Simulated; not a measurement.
# 2H-WTe2 bilayer (2H stacking) in a perpendicular field, part 2 of 2

What dipole does a perpendicular field induce in the 2H-WTe2 bilayer (2H stacking), and does the gap follow? A positive field points along +c.

Plane-wave DFT, PBE-D3(BJ), built-in PAW.

So far. Step 2 (Relaxation): The lattice constant a goes from 3.550 to 3.505 Å.

## Step 3: Atoms held, field 0, start network

A sawtooth potential applies the field, turning back in the middle of the vacuum. With the dipole correction the typed value is the field outside the slab. The induced dipole is small, so the SCF threshold is tight.

The cell differs from the one that the last finished run ended in (c 53.567 → 28.516 Å).

File input.yaml:

```yaml
crystal:
  lattice:
    - [3.5047552867, 0.0, 0.0]
    - [-1.7523776434, 3.0352071124, 0.0]
    - [0.0, 0.0, 28.5161422004]
  atoms:
    - { symbol: Te, position: [0.3333333333, 0.6666666667, 0.315610714] }
    - { symbol: W, position: [0.0, 0.0, 0.3795821436] }
    - { symbol: Te, position: [0.3333333333, 0.6666666667, 0.4436052779] }
    - { symbol: Te, position: [0.0, 0.0, 0.5563947221] }
    - { symbol: W, position: [0.3333333333, 0.6666666667, 0.6204178564] }
    - { symbol: Te, position: [0.0, 0.0, 0.684389286] }
kpoints:
  mp_grid: { grid: [18, 18, 1] }
  band_path:
    path: [[0, 0, 0], [0.5, 0, 0], [0.33333333, 0.33333333, 0], [0, 0, 0]]
    npoints: 16
hamiltonian:
  xc: pbe
  dispersion: d3bj
scf:
  occupations: { method: fermi_dirac, width: 0.02585 }
  convergence: { dr2_threshold: 1.0e-10 }
efield:
  axis: 3
  dipole_correction: true
  ramp_position: 0.97
  ramp_width: 0.06
  amplitude: 0
output:
  dos: { projected: true, e_range: [-6, 5] }
  write_potential: true
  write_density: true
  volumetric_format: npy
  elf: true
```

Run with:

```console
$ dft run input.yaml --threads 4 --pin off --max-ram 8192MiB --backend cpu --events-out ev --progress --plain --runs-dir out
```

Numbers of over 12 decimals in the logs are rounded to 6 here.

The log of the run:

```text
[...]
Crystal: 6 atoms, lattice volume = 303.345 Å³
Basis set: ecut = 420 eV, 5885 PW (Γ)
Bands: 56, of which v1, the nominal top of the filled ones, is band 46 counted from 1 (45 counted from 0)
Symmetry: 6 space group operations
k-points: 37 of 324 (time reversal used)
[...]
SCF iter   1: F=—  HF=-48692.570216 eV  |F-HF|=—  |Δ(HF+E_count)|=         —  Δρ=3.06e-3  dr2=4.84e-2  ethr=1.77e-3  p=0.000 e·Å  D=2.96e-13 V/Å  ΔV_dip=-0.00 eV  dr2_dipole=3.32e-8  V_vac-E_F(+/−)=4.18/4.18 eV  ⟨swp⟩=10.8  Hψ=9341  notcnv=0  defer=4
efield: sawtooth ramp at fractional position 0.9700 (set: `efield.ramp_position`, or a place that a band, a saddle search or an elastic batch's reference lends), width 0.0600; the density the first Hamiltonian is built on has a dipole p = 0.000 e·Å; the dipole correction subtracts the counter field D = 2.96e-13 V/Å, which shifts the + side's vacuum level by -0.00 eV against the − side's; the planar-averaged density in the ramp window peaks in size at 3.9e-5 e/Å³
[...]
SCF iter   2: F=—  HF=-48692.576256 eV  |F-HF|=—  |Δ(HF+E_count)|=   6.04e-3  Δρ=1.77e-3  dr2=3.26e-2  ethr=5.26e-5  p=0.000 e·Å  D=2.76e-5 V/Å  ΔV_dip=-0.00 eV  dr2_dipole=8.20e-8  V_vac-E_F(+/−)=4.26/4.26 eV  ⟨swp⟩=3.1  Hψ=3467  notcnv=0  defer=126
[...]
SCF iter  13: F=-48692.578769 eV  HF=-48692.578769 eV  |F-HF|=5.09e-11  |Δ(HF+E_count)|=  5.82e-11  Δρ=4.62e-8  dr2=4.53e-11  ethr=1.00e-12  p=0.000 e·Å  D=1.90e-8 V/Å  ΔV_dip=-0.00 eV  dr2_dipole=2.22e-14  V_vac-E_F(+/−)=4.10/4.10 eV  ⟨swp⟩=1.5  Hψ=4274  notcnv=0
SCF 1 converged in 13 iterations: F = -48692.578769 eV  dr2 = 4.53e-11
[...]
NSCF: frozen V_eff on 49 k-points
efield: sawtooth ramp at fractional position 0.9700 (kept from the solve that this one continues, or follows in the run), width 0.0600; the density the first Hamiltonian is built on has a dipole p = 0.000 e·Å; the dipole correction subtracts the counter field D = 1.90e-8 V/Å, which shifts the + side's vacuum level by -0.00 eV against the − side's; the planar-averaged density in the ramp window peaks in size at 5.7e-6 e/Å³
[...]
SCF converged after 13 iterations
Free energy (F): -48692.578769 eV
[...]
Internal energy: -48692.578769 eV  (E = F + TS)
E sigma→0 (E₀):  -48692.578769 eV
Fermi energy:    4.552674 eV
Dipole field:    D = -0.000000 V/Å  (p = -0.000000 e·Å, saw-weighted, corrected)
Work function:   Φ+ = 4.0962 eV   Φ− = 4.0962 eV
Levels:          The Fermi level and band energies are counted from a zero that moves with the ramp; work functions are not
[...]
--- Band table (eV; the first three rows and the last of 37) ---
  k-point 0: bands = [... 42 lower, 3.1819, 3.1819, 3.2139, 4.0481, 7.1050, 7.1050, 7.2132, 7.2132, ... 6 higher]
  k-point 1: bands = [... 42 lower, 3.1279, 3.1727, 3.2492, 4.0267, 6.9327, 7.0262, 7.1085, 7.1314, ... 6 higher]
  k-point 2: bands = [... 42 lower, 3.0176, 3.1666, 3.2621, 3.9084, 6.5592, 6.6112, 6.6611, 6.6996, ... 6 higher]
  k-point 36: bands = [... 42 lower, 2.0406, 2.0406, 3.8766, 4.0737, 5.2163, 5.2163, 5.6293, 6.3025, ... 6 higher]
```

Wall time 55 s (4 threads of Intel Xeon at 2.50GHz (Skylake/Cascade Lake), shared host); peak memory 1.1 GiB.

Reading the cycles: dr2 is the Hartree energy of the density residual (eV), the measure of convergence; HF is the Harris–Foulkes estimate of the energy, which meets the free energy F at convergence.

Numbers from this step:

- gap on the k-mesh: 0.9900 eV
- dipole along the normal: -2.41e-7 e·Å
- gap along the path: 0.9705 eV
- smallest direct gap along the path: 1.143 eV
- ionisation energy, upper face: 4.575 eV
- electron affinity, upper face: 3.605 eV
- gap, the smaller of path and mesh: 0.9705 eV

Running mean over a fixed 2.5 Å (it still follows the layers) of the planar mean; the ramp of the sawtooth is left out. The electron's electrostatic potential energy less the Fermi level by z:

z (Å), electron's electrostatic potential energy less the Fermi level (eV) and a bar from the least value:
```
      3.5       4.10 ##############################
      4.0       4.10 ##############################
      4.5       4.09 ##############################
      5.0       4.09 ##############################
      5.5       4.08 ##############################
      6.0       4.02 ##############################
      6.5       3.79 #############################
      7.0       2.89 ###########################
      7.5       1.43 ########################
      8.0       0.43 ######################
      8.5      -1.22 ##################
      9.0      -3.10 #############
      9.5      -5.45 ########
     10.0      -7.38 ###
     10.5      -8.67 
     11.0      -8.85 
     11.5      -7.88 ##
     12.0      -6.08 ######
     12.5      -3.80 ############
     13.0      -1.84 ################
     13.5      -0.37 ####################
     14.0      -0.45 ###################
     14.5      -0.47 ###################
     15.0      -0.33 ####################
     15.5      -1.79 ################
     16.0      -3.72 ############
     16.5      -6.02 #######
     17.0      -7.83 ##
     17.5      -8.83 
     18.0      -8.69 
     18.5      -7.44 ###
     19.0      -5.52 ########
     19.5      -3.16 #############
     20.0      -1.28 ##################
     20.5       0.40 #####################
     21.0       1.39 ########################
     21.5       2.84 ###########################
     22.0       3.78 #############################
     22.5       4.02 ##############################
     23.0       4.08 ##############################
     23.5       4.09 ##############################
     24.0       4.09 ##############################
     24.5       4.10 ##############################
     25.0       4.10 ##############################
```

The density of states has structure finer than the step of the table below, so its rows give means over 0.2 eV, whole bins alone (the curve runs from -6 to 2.49 eV). Peaks (eV: height): -3.99: 11.8, -2.53: 12.7, -2.42: 11.5, -1.29: 11.9, 1.42: 14.3, 1.47: 12.8, 1.55: 15.4.

Table of density of states by energy, zero at the Fermi level of the run, which the smearing sets inside the gap; means over each step:

```csv
energy (eV),density of states (states/eV a cell)
-5.8,3.92
-5.6,3.67
-5.4,5.98
-5.2,4.05
-5.0,3.72
-4.8,2.12
-4.6,3.22
-4.4,6.61
-4.2,4.39
-4.0,6.22
-3.8,3.20
-3.6,4.83
-3.4,5.17
-3.2,4.55
-3.0,5.19
-2.8,3.69
-2.6,5.52
-2.4,8.26
-2.2,7.50
-2.0,7.30
-1.8,6.58
-1.6,3.92
-1.4,5.35
-1.2,5.96
-1.0,7.14
-0.8,3.20
-0.6,1.14
-0.4,0.0250
-0.2,0
0.0,0
0.2,0
0.4,0.0193
0.6,1.36
0.8,3.33
1.0,4.43
1.2,7.22
1.4,8.88
1.6,9.22
1.8,6.32
2.0,5.27
2.2,5.80
```

Projected DOS per atom over height of the atomic layer and energy from the Fermi level. Layers: Te W Te Te W Te from below.

Ten even steps from '_' (0.00 states/eV) to '@' (3.27 states/eV), each cell a mean:
```
..--::::--..
..==....==..
::@@....@@::
..**....**..
__::____::__
____________
____________
____________
__--....--__
::++....++::
..--....--..
::==::::==::
--==----==--
..::....::..
::--::::--::
::::::::::::
::::::::::::
::::::::::::
............
::........::
::::----::::
....::::....
```
Columns: height of the atomic layer (Å) from 9 to 19.5 (not evenly spaced); rows upwards: energy from the Fermi level (eV) from -5.96 to 2.41.

The electronic bands at the labelled points (eV, zero at the Fermi level of the run, which the smearing sets inside the gap):

```csv
point,band 43,band 44,band 45,band 46,band 47,band 48,band 49,band 50
Γ,-1.37,-1.37,-1.34,-0.50,2.55,2.55,2.66,2.66
halfway,-1.66,-1.61,-1.55,-1.43,0.94,1.26,1.62,1.83
M,-1.63,-1.57,-1.10,-0.90,1.29,1.32,1.47,1.69
halfway,-2.55,-2.36,-0.98,-0.77,1.12,1.18,1.62,1.82
K,-2.51,-2.51,-0.68,-0.48,0.66,0.66,1.08,1.75
halfway,-1.71,-1.60,-1.21,-1.11,0.58,0.99,1.40,1.54
Γ,-1.37,-1.37,-1.34,-0.50,2.55,2.55,2.66,2.66
```

Valence density in the ca plane at fractional y = 0.667, with atoms of Te and W within 0.2 Å of it. It is the smooth field of the valence electrons, not physical close to the nuclei.

Ten steps, logarithmic in the rise over the least value, from '0' (0 e/Å³) to '9' (15 e/Å³), each cell a mean:
```
00000000000000000011122223222111100112332221
00000000000000000011111233221111000112332221
00000000000000000112222222222221100012222222
00000000000000001234432222223443210011222234
00000000000000001357863211235786321001112357
00000000000000002379984211237998421000112477
00000000000000002369974211236897421000112467
00000000000000001245643221234564311001122346
00000000000000000122322222222332110011222223
```
Columns run along c (16.0 Å, from fractional 0.07 to 0.63 of the cell), rows up along a (3.5 Å). Atoms in or near the plane, at fractional coordinates: Te at (0.32, 0.33), Te at (0.44, 0.33), W at (0.62, 0.33).

ELF in the ca plane at fractional y = 0.667, with atoms of Te and W within 0.2 Å of it. It is the smooth field of the valence electrons, not physical close to the nuclei.

Ten even steps from '0' (0.00) to '9' (0.84), each cell a mean:
```
00000000000000001234443222224443211377656653
00000000000000000112332122223322101477656654
00000000000000124566665322246665521267666642
00000000000002478875566532466556762135566434
00000000000014799852135532454214784101343368
00000000000025899730014432442001686100122473
00000000000025899740024532453002685101233376
00000000000013689864346532465445783113455347
00000000000000246776666422356666741246666532
```
Columns run along c (16.0 Å, from fractional 0.07 to 0.63 of the cell), rows up along a (3.5 Å). Atoms in or near the plane, at fractional coordinates: Te at (0.32, 0.33), Te at (0.44, 0.33), W at (0.62, 0.33).

Electrostatic potential energy in the ca plane at fractional y = 0.667, with atoms of Te and W within 0.2 Å of it. With pseudopotentials it is smooth inside the atoms' cores, unlike the true potential.

Ten even steps from '0' (-17 eV) to '9' (19 eV), each cell a mean:
```
77777777777777766665555432355556666654224555
77777777777777766666665422355666666654113566
77777777777777766654455433455445666654334554
77777777777777766520014555542001466665555420
77777777777777765227731456521683156666665200
77777777777777665159980466515998146666665100
77777777777777665149960466513997046666665100
77777777777777766312302555530231256666655300
77777777777777766542235544454223566665445543
```
Columns run along c (16.0 Å, from fractional 0.07 to 0.63 of the cell; values clipped at the 3rd and 97th percentile), rows up along a (3.5 Å). Atoms in or near the plane, at fractional coordinates: Te at (0.32, 0.33), Te at (0.44, 0.33), W at (0.62, 0.33).

The gap is 0.97 eV, with the valence edge 4.58 eV and the conduction edge 3.60 eV under the upper vacuum level. Spin-orbit coupling, left out in this run, matters for the bands of elements this heavy.

## Step 4: Atoms held, field 0.1 V/Å

Edit input.yaml of step 3 so:

```diff
@@ -26,7 +26,6 @@
   dipole_correction: true
-  ramp_position: 0.97
-  ramp_width: 0.06
-  amplitude: 0
+  ramp_position: 0.9677
+  ramp_width: 0.0645
+  amplitude: 0.1
 output:
-  dos: { projected: true, e_range: [-6, 5] }
   write_potential: true
@@ -34,2 +33 @@
   volumetric_format: npy
-  elf: true
```

The log of the run:

```text
[...]
Crystal: 6 atoms, lattice volume = 303.345 Å³
Basis set: ecut = 420 eV, 5885 PW (Γ)
Bands: 56, of which v1, the nominal top of the filled ones, is band 46 counted from 1 (45 counted from 0)
Symmetry: 6 space group operations
k-points: 37 of 324 (time reversal used)
[...]
k-point 0: bands = [... 42 lower, 3.2001, 3.2001, 3.2142, 4.0483, 7.0986, 7.0986, 7.2164, 7.2164, ... 6 higher]
  k-point 1: bands = [... 42 lower, 3.1310, 3.1695, 3.2585, 4.0269, 6.9251, 7.0263, 7.1053, 7.1260, ... 6 higher]
  k-point 2: bands = [... 42 lower, 3.0152, 3.1578, 3.2719, 3.9087, 6.5394, 6.6151, 6.6661, 6.7079, ... 6 higher]
  k-point 36: bands = [... 42 lower, 2.0122, 2.0686, 3.8719, 4.0775, 5.1862, 5.2456, 5.6275, 6.3034, ... 6 higher]
[key lines of the parts left out:]
SCF converged after 17 iterations
Free energy (F): -48692.582478 eV
Fermi energy:    4.552777 eV
Dipole field:    D = 0.044256 V/Å  (p = 0.074190 e·Å, saw-weighted, corrected)
```

The job ended after 55 s (4 threads; peak memory 1.1 GiB; 3.5 min of CPU time).

The dipole is 0.0742 e·Å, and the gap 0.964 eV.

## Step 5: Single point, field -0.1 V/Å

Edit input.yaml of step 4 so:

```diff
@@ -28,3 +28,3 @@
   ramp_width: 0.0645
-  amplitude: 0.1
+  amplitude: -0.1
 output:
```

The log of the run:

```text
[...]
Crystal: 6 atoms, lattice volume = 303.345 Å³
Basis set: ecut = 420 eV, 5885 PW (Γ)
Bands: 56, of which v1, the nominal top of the filled ones, is band 46 counted from 1 (45 counted from 0)
Symmetry: 6 space group operations
k-points: 37 of 324 (time reversal used)
[...]
k-point 0: bands = [... 42 lower, 3.1999, 3.1999, 3.2141, 4.0482, 7.0984, 7.0984, 7.2163, 7.2163, ... 6 higher]
  k-point 1: bands = [... 42 lower, 3.1308, 3.1693, 3.2584, 4.0267, 6.9250, 7.0261, 7.1051, 7.1258, ... 6 higher]
  k-point 2: bands = [... 42 lower, 3.0151, 3.1577, 3.2718, 3.9085, 6.5393, 6.6150, 6.6659, 6.7077, ... 6 higher]
  k-point 36: bands = [... 42 lower, 2.0121, 2.0684, 3.8718, 4.0774, 5.1860, 5.2454, 5.6274, 6.3033, ... 6 higher]
[key lines of the parts left out:]
SCF converged after 17 iterations
Free energy (F): -48692.582478 eV
Fermi energy:    4.552618 eV
Dipole field:    D = -0.044255 V/Å  (p = -0.074189 e·Å, saw-weighted, corrected)
```

Elapsed: 55 s, on 4 threads; peak memory 1.1 GiB; 3.5 min of CPU time.

The dipole is -0.0742 e·Å, and the gap 0.964 eV.

## Step 6: Atoms held, field 0.2 V/Å

Edit input.yaml of step 5 so:

```diff
@@ -28,3 +28,3 @@
   ramp_width: 0.0645
-  amplitude: -0.1
+  amplitude: 0.2
 output:
```

The log of the run:

```text
[...]
Crystal: 6 atoms, lattice volume = 303.345 Å³
Basis set: ecut = 420 eV, 5885 PW (Γ)
Bands: 56, of which v1, the nominal top of the filled ones, is band 46 counted from 1 (45 counted from 0)
Symmetry: 6 space group operations
k-points: 37 of 324 (time reversal used)
[...]
k-point 0: bands = [... 42 lower, 3.2151, 3.2269, 3.2269, 4.0489, 7.0816, 7.0816, 7.2229, 7.2229, ... 6 higher]
  k-point 1: bands = [... 42 lower, 3.1576, 3.1651, 3.2797, 4.0273, 6.9053, 7.0195, 7.0959, 7.1185, ... 6 higher]
  k-point 2: bands = [... 42 lower, 3.0077, 3.1384, 3.2944, 3.9092, 6.5013, 6.6044, 6.6891, 6.7253, ... 6 higher]
  k-point 36: bands = [... 42 lower, 1.9835, 2.0961, 3.8587, 4.0879, 5.1552, 5.2739, 5.6223, 6.3059, ... 6 higher]
[key lines of the parts left out:]
SCF converged after 15 iterations
Free energy (F): -48692.593608 eV
Fermi energy:    4.552947 eV
Dipole field:    D = 0.088528 V/Å  (p = 0.148407 e·Å, saw-weighted, corrected)
```

Wall time 61 s (4 threads); peak memory 1.1 GiB.

The dipole is 0.148 e·Å, and the gap 0.947 eV.

## Step 7: Atoms held, field 0.3 V/Å

Edit input.yaml of step 6 so:

```diff
@@ -26,5 +26,5 @@
   dipole_correction: true
-  ramp_position: 0.9677
-  ramp_width: 0.0645
-  amplitude: 0.2
+  ramp_position: 0.9652
+  ramp_width: 0.0696
+  amplitude: 0.3
 output:
```

The log of the run:

```text
[...]
Crystal: 6 atoms, lattice volume = 303.345 Å³
Basis set: ecut = 420 eV, 5885 PW (Γ)
Bands: 56, of which v1, the nominal top of the filled ones, is band 46 counted from 1 (45 counted from 0)
Symmetry: 6 space group operations
k-points: 37 of 324 (time reversal used)
[...]
k-point 0: bands = [... 42 lower, 3.2163, 3.2535, 3.2535, 4.0495, 7.0577, 7.0577, 7.1736, 7.2262, ... 6 higher]
  k-point 1: bands = [... 42 lower, 3.1622, 3.1840, 3.3048, 4.0278, 6.8755, 6.9897, 7.0807, 7.1142, ... 6 higher]
  k-point 2: bands = [... 42 lower, 2.9971, 3.1170, 3.3212, 3.9097, 6.4560, 6.5831, 6.7193, 6.7454, ... 6 higher]
  k-point 36: bands = [... 42 lower, 1.9543, 2.1228, 3.8387, 4.1026, 5.1230, 5.3009, 5.6133, 6.3096, ... 6 higher]
[key lines of the parts left out:]
SCF converged after 15 iterations
Free energy (F): -48692.612161 eV
Fermi energy:    4.552841 eV
Dipole field:    D = 0.132819 V/Å  (p = 0.222657 e·Å, saw-weighted, corrected)
```

Wall time 62 s (4 threads); peak memory 1.1 GiB.

The dipole is 0.223 e·Å, and the gap 0.921 eV.

## Step 8: Response, atoms held

This step: plane-wave DFT, PBE-D3(BJ), built-in PAW; response to a field along the normal, atoms held.

The dipoles give the slope, and the difference of two potentials shows where the field is screened.

Numbers from this step:

* equivalent conductor thickness p/(ε₀AE): 12.62 Å
* distance between the outer atoms: 10.52 Å

Table of dipole of the cell by applied field:

```csv
applied field (V/Å),dipole of the cell (e·Å)
-0.100,-0.0742
0.000,-2.4e-7
0.100,0.0742
0.200,0.148
0.300,0.223
```

Local field over the applied field, running mean. From the potentials at -0.1 and 0.1 V/Å; running mean over 2.8 Å. Table of local field over applied field by z:

```csv
z (Å),local field over applied field
4.5,0.995
5.0,0.988
5.5,0.968
6.0,0.923
6.5,0.832
7.0,0.696
7.5,0.539
8.0,0.379
8.5,0.230
9.0,0.118
9.5,0.0608
10.0,0.0398
10.5,0.0297
11.0,0.0279
11.5,0.0336
12.0,0.0436
12.5,0.0673
13.0,0.109
13.5,0.148
14.0,0.168
14.5,0.169
15.0,0.149
15.5,0.110
16.0,0.0685
16.5,0.0440
17.0,0.0338
17.5,0.0280
18.0,0.0295
18.5,0.0393
19.0,0.0598
19.5,0.115
20.0,0.225
20.5,0.374
21.0,0.534
21.5,0.691
22.0,0.829
22.5,0.920
23.0,0.967
23.5,0.987
24.0,0.995
```

Electrons, planar mean, per unit field. Induced electron density against z:

```csv
z (Å),induced electron density (e/Å³ per V/Å)
5,4.7e-5
6,3.3e-4
7,0.00181
8,0.00292
9,6.9e-4
10,-4.7e-4
11,2.9e-4
12,-8.6e-5
13,-7.0e-4
14,-7.9e-4
15,0.00114
16,3.8e-4
17,-3.4e-4
18,2.2e-4
19,-3.1e-4
20,-8.5e-4
21,-0.00317
22,-8.4e-4
23,-1.3e-4
24,-1.7e-5
```

The smaller of the gaps on the path and on the k-mesh, counted as 0 under 0.03 eV. The gap by applied field:

```csv
applied field (V/Å),gap (eV)
-0.100,0.964
0.000,0.971
0.100,0.964
0.200,0.947
0.300,0.921
```

By hand: between -0.1 and 0.1 V/Å the dipole changes by 0.1484 e·Å, a slope of 0.7419 e·Å²/V. A perfect conductor of thickness t has p = ε₀AEt, so t = 180.95 × 0.7419 / 10.638 = 12.62 Å (e/ε₀ = 180.95 V·Å, A in Å²).

The induced dipole is that of a conductor 12.62 Å thick.

## Step 9: Summary of results

```json
{
  "gap without field": "0.971 eV",
  "ionisation energy, upper face": "4.58 eV",
  "electron affinity, upper face": "3.60 eV",
  "equivalent conductor thickness, atoms held": "12.6 Å"
}
```

In words: The induced dipole equals that of a perfect conductor 12.62 Å thick, while the outer atoms lie 10.52 Å apart; an out-of-plane ε follows only once a thickness t is chosen, by 1 − 1/ε = 12.62 Å / t. The gap goes from 0.97 eV to 0.92 eV at 0.3 V/Å. Semilocal functionals give gaps that are too small, and excitons are not included. Spin-orbit coupling is left out, which matters for the bands of elements this heavy.

[Logs are printed without paths, hosts, clocks, repeated set-up lines and the standing remarks that a program may print on its own settings, such as how far it seeks lower states.]

[Hosts, paths, dates, database ids (printed as entryN), source tags and the programs' standing remarks are cut or masked in the printed files.]

[Maps of the electrostatic potential energy from the program leave out the sawtooth potential of an applied field or a dipole correction, so their vacuum need not be flat; planar profiles and work functions include it.]

[The density of states shown here was stored with 400 of the rows of the run's finer table, so its peaks can read low, often by over a quarter, or be missed, and its means over a window can be off by a tenth or more.]
